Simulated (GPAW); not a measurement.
# Quasiparticle gap of MgBr2 (2H monolayer) in GPAW, part 2 of 2

Wanted: ground state, empty states, screening and self-energy for MgBr2 (2H monolayer).

GPAW 26.7.0; PBE and many-body steps on it, plane waves. Known limits of the many-body steps: not at the basis limit; no spin-orbit coupling.

So far. Step 4 (Bands along the symmetry lines): The gap is 3.759 eV, as in the run before at this level. Step 5 (Empty states on the mesh, 9×9×1 mesh, 296 bands): On this mesh the gap is 3.759 eV.

## (6) Screening and self-energy, 9×9×1 mesh, 133 bands, screening to 48 eV

Now the one-shot GW correction: screening in the RPA, then the self-energy of the levels asked for.

This step: G0W0 on PBE, plane waves, PAW.

The input, run.py:

```python
import json
import numpy as np
from gpaw.mpi import world
from gpaw.response.g0w0 import G0W0

gw = G0W0('full.gpw',
    filename='gw',
    kpts=[0],
    bands=(10, 14),
    ecut=48,
    nbands=133,
    truncation='2D',
    integrate_gamma='sphere',
    q0_correction=True,
    frequencies={'type': 'nonlinear', 'domega0': 0.15, 'omega2': 15.0},
    eta=0.1,
    nblocksmax=True)
gw.calculate()
res = {mode: {k: v for k, v in r.items() if k != 'sigma_eskwn'}
       for mode, r in gw.all_results.items()}

if world.rank == 0:
    with open('result.json', 'w') as f:
        json.dump(res, f, default=lambda x: x.tolist())
```

Command:

```bash
mpirun -n 8 gpaw python run.py
```

Numbers of over 12 decimals in the logs are rounded to 6 here.

Log:

```text
Using integrator: PointIntegrator
NonLinearFrequencyDescriptor(from 0.000 to 124.434 eV, 188 points)
Nonperiodic BCs:  [False False  True]
Using integrator: PointIntegrator
NonLinearFrequencyDescriptor(from 0.000 to 124.434 eV, 188 points)
Nonperiodic BCs:  [False False  True]
Applying analytical 2D correction to W:
    Evaluating Gamma point contribution to W on a 17x17x1 grid
  ___  _ _ _
 |   || | | |
 | | || | | |
 |__ ||_____|
 |___|

BZ k-points: Symmetries present (total): 12

  [... matrices ...]
81 k-points: 9 x 9 x 1 Monkhorst-Pack grid
12 k-points in the irreducible part of the Brillouin zone
       k-points in crystal coordinates                weights
   0:     0.00000000    0.00000000    0.00000000          1/81
   1:     0.11111111    0.00000000    0.00000000          6/81
   2:     0.22222222   -0.11111111    0.00000000          6/81
   3:     0.22222222    0.00000000    0.00000000          6/81
   4:     0.33333333   -0.11111111    0.00000000         12/81
   5:     0.33333333    0.00000000    0.00000000          6/81
   6:     0.33333333    0.33333333    0.00000000          2/81
   7:     0.44444444   -0.22222222    0.00000000          6/81
   8:     0.44444444   -0.11111111    0.00000000         12/81
   9:     0.44444444    0.00000000    0.00000000          6/81
          ...
  11:     0.44444444    0.44444444    0.00000000          6/81

Distributing spins, k-points and bands (1 x 1 x 4) over 1 process
Number of blocks: 8

Quasi particle states:
k-points (IBZ indices): [0]
Band range: (10, 14)
  [... matrices ...]
Computational parameters:
Plane wave cut-off: 48 eV
Number of bands: 133
Coulomb cutoff: 2D
Broadening: 0.1 eV

fxc modes: GW
Kernel: RPA
Using full-frequency real axis integration
Summing all q:

Calculating screened Coulomb potential
2D Coulomb truncation
NonLinearFrequencyDescriptor(from 0.000 to 124.434 eV, 188 points)
Removing empty qpoint cache files...

Calculating chi0 body with:
    Ground state adapter containing:
    Number of spins: 1
    Number of kpoints: 81
    Number of irreducible kpoints: 12
    Number of completely occupied states: 12
    Number of partially occupied states: 12
    Occupied states memory: 5.126953125 M / cpu

    Linear response parametrization:
    q_c: [0.0, 0.0, 0.0]
    Number of frequency points: 188
    Planewave cutoff: 48.0
    Number of bands: 133
    Number of planewaves: 125
    Broadening (eta): 0.1
    comm.size: 8
    kncomm.size: 1
    blockcomm.size: 8

    Memory estimate of potentially large arrays:
        chi0_wGG: 5.602837 M / cpu
Integrating chi0 body.

Symmetries of q_c:
    Direct symmetries (Uq -> q): 12
    Indirect symmetries (TUq -> q): 12
In total 24 allowed symmetries.

  [... matrices ...]
12 groups of equivalent kpoints. 85.185185% reduction.

Integral kind: spectral function
Integrating chi0 head and wings.

Symmetries of q_c:
    Direct symmetries (Uq -> q): 12
    Indirect symmetries (TUq -> q): 12
In total 24 allowed symmetries.

  [... matrices ...]
12 groups of equivalent kpoints. 85.185185% reduction.

Integral kind: spectral function wings

Calculating chi0 body with:
    Ground state adapter containing:
    Number of spins: 1
    Number of kpoints: 81
    Number of irreducible kpoints: 12
    Number of completely occupied states: 12
    Number of partially occupied states: 12
    Occupied states memory: 5.126953125 M / cpu

[... the further q-points ...]

Results:
f:      Occupation numbers
eps:     KS-eigenvalues [eV]
vxc:     KS vxc [eV]
exx:     Exact exchange [eV]
sigma:   Self-energies [eV]
dsigma:  Self-energy derivatives
Z:       Renormalization factors
qp:      QP-energies [eV]

k-point 0 (0): (0.000, 0.000, 0.000)                GW
band       f     eps     vxc     exx   sigma  dsigma       Z      qp
                                                                   GW
  10   1.000  -3.257 -16.607 -20.027   1.851  -0.227   0.815  -4.535
  11   1.000  -3.257 -16.607 -20.027   1.851  -0.227   0.815  -4.535
  12   0.000   0.503 -10.807  -6.963  -2.432  -0.183   0.845   1.696
  13   0.000   2.854  -8.362  -4.617  -2.500  -0.170   0.855   3.919
```

Elapsed: 82 s, on 8 MPI ranks of Arm Neoverse V2, shared host; peak memory 2.5 GiB.

Numbers from this step:

| Item | Value |
| --- | --- |
| G0W0 gap on the points computed | 6.231 eV |
| least direct G0W0 gap on the computed points | 6.231 eV |
| Z at the valence top | 0.8148 |
| Z at the conduction bottom | 0.8451 |
| starting gap on the mesh | 3.759 eV |
| k of the valence top | 0, 0, 0 |
| k of the conduction bottom | 0, 0, 0 |

The gap on the mesh goes from 3.76 eV to 6.23 eV, a correction of +2.47 eV.

Limits: finite bands, cutoff and mesh; no spin-orbit coupling. v1 is the top filled band, c1 the lowest empty one. The levels before and after the correction (eV, zero at the valence-band top of each column):

|  | conduction bottom | valence top |
| --- | --- | --- |
| Kohn-Sham | 3.76 | 0.00 |
| G0W0 | 6.23 | 0.00 |

|  | level | energy (eV) |
| --- | --- | --- |
| Kohn-Sham | Γ v2-v1 | 0.000 |
| Kohn-Sham | Γ c1 | 3.759 |
| Kohn-Sham | Γ c2 | 6.111 |
| G0W0 | Γ v2-v1 | 0.000 |
| G0W0 | Γ c1 | 6.231 |
| G0W0 | Γ c2 | 8.454 |

## (7) Where the time went

Times are wall times on 8 MPI ranks of Arm Neoverse V2, shared host, good to a factor of about two.

| step | time | share | memory (GiB) |
| --- | --- | --- | --- |
| relaxation | 34 s | 15 % | 1.6 |
| ground state | 5.5 s | 2 % | 1.3 |
| bands along the symmetry lines | 7 s | 3 % | 1.4 |
| empty states on the mesh | 1.7 min | 45 % | 8.6 |
| screening and self-energy | 82 s | 35 % | 2.5 |

## (8) What came out

```yaml
pbe_gap: 3.76 eV, direct
g0w0_gap_on_the_mesh: 6.23 eV
gw_settings: 9×9×1 mesh, 133 bands, screening to 48 eV, full frequency, Hilbert transform
known_limits: not at the basis limit; no spin-orbit coupling
```

**Reading.** G0W0 moves the gap on the mesh from 3.76 eV to 6.23 eV (+2.47 eV), with Z of 0.81 and 0.85 at the edges. Only 1 of the mesh's irreducible points was corrected, so a valley elsewhere could overtake. Bands and cutoff are finite, so the gap is not at the basis limit. The miss can reach some tenths of an eV and take either sign; the mesh is an error of its own. These stock PAW sets were not made for GW; the filled d or f shell of Br lies in the frozen core, which bears on start and correction. In the G0W0 run levels were corrected at 1 k point alone, so a gap called «on the mesh» is the least over those, and an edge elsewhere would be missed. The many-body steps are scalar-relativistic: spin-orbit coupling is not in them.

[Paths, hosts, dates, memory and timing lines, banners, echoed tables and standing remarks are left out of the program output.]

[Logs are printed without paths, hosts, clocks, repeated set-up lines and the standing remarks that a program may print on its own settings, such as how far it seeks lower states.]

[Runs of the session that timed out or met a known fault of the program may be left out.]

[Hosts, paths, dates, database ids (printed as entryN), source tags and the programs' standing remarks are cut or masked in the printed files.]
